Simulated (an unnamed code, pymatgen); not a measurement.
**An unknown phase: cell and symmetry from its lines**

Radiation: neutrons of λ = 2.52 Å. One phase. It contains Zr, Zn and Fe.

Calculated pattern (pymatgen): kinematic powder neutron diffraction, constant wavelength, bound coherent scattering lengths of natural elements, Lorentz factor 1/(sin² θ cos θ), nuclear scattering alone, no thermal factor. Listed are lines of intensity 0.1 or more between 5° and 120°.

2θ in degrees (relative intensity): 34.926 (11), 35.091 (4.5), 50.347 (2.0), 62.635 (26), 73.767 (11), 73.865 (100), 74.159 (31), 84.388 (32), 84.672 (5.4), 105.117 (4.8), 105.508 (31), 116.266 (1.7), 116.582 (16)

**Task.** Index the lines, give the cell and say what the absences tell of the space group.

A cell with hexagonal axes accounts for every line: 1/d² = 4(h² + hk + k²)/(3a²) + l²/c². Least squares over the listed lines gives 4/(3a²) = 0.056725 and 1/c² = 0.057243 Å⁻².

```
 2θ (°)  1/d² obs  hkl  1/d² calc
 34.926   0.05672  100    0.05672
 35.091   0.05724  001    0.05724
 50.347   0.11397  101    0.11397
 62.635   0.17018  110    0.17017
 73.767   0.22690  200    0.22690
 73.865   0.22742  111    0.22742
 74.159   0.22897  002    0.22897
 84.388   0.28414  201    0.28414
 84.672   0.28570  102    0.28570
105.117   0.39707  210    0.39707
105.508   0.39915  112    0.39915
116.266   0.45431  211    0.45432
116.582   0.45587  202    0.45587
```

Cell: a = 4.8482 Å, c = 4.1796 Å; volume 85.1 Å³.

In the true structure no condition holds for general hkl: the lattice is primitive. The space group sets no further condition on zones or rows. Absences alone leave P3, P-3, P312, P321, P3m1, P31m, P-31m, P-3m1, P6, P-6, P6/m, P622, P6mm, P-6m2, P-62m and P6/mmm; intensities must choose among them.

The lines alone don't give the cell's content. In the model, 1 formula unit of ZrZn3Fe2 fills the cell, 14.2 Å³ a site, density 7.79 g/cm³.

The pattern was computed from this structure, ZrZn₃Fe₂, P6/mmm (no. 191):

```
site  atom    x    y    z
  1a    Zr    0    0    0
  3g    Zn    0  1/2  1/2
  2c    Fe  2/3  1/3    0
```

A made-up structure: cell and coordinates come from a PBEsol relaxation of a made-up starting structure.

Measured cost of the runs behind these results (ZrZn3Fe2), all on 4 threads of Arm Neoverse V1, shared host:

| program | run | level | atoms | k-mesh | cutoff | wall time |
| --- | --- | --- | --- | --- | --- | --- |
| pymatgen | neutron powder pattern | – | – | – | – | 1.5 s |
| unnamed code | cell relaxation | PBEsol, spin-polarised | 6 | 6×6×7 | 420 eV | 37 s |

[Logs are printed without paths, hosts, clocks, repeated set-up lines and the standing remarks that a program may print on its own settings, such as how far it seeks lower states.]

[A formula made up here can match a known compound.]
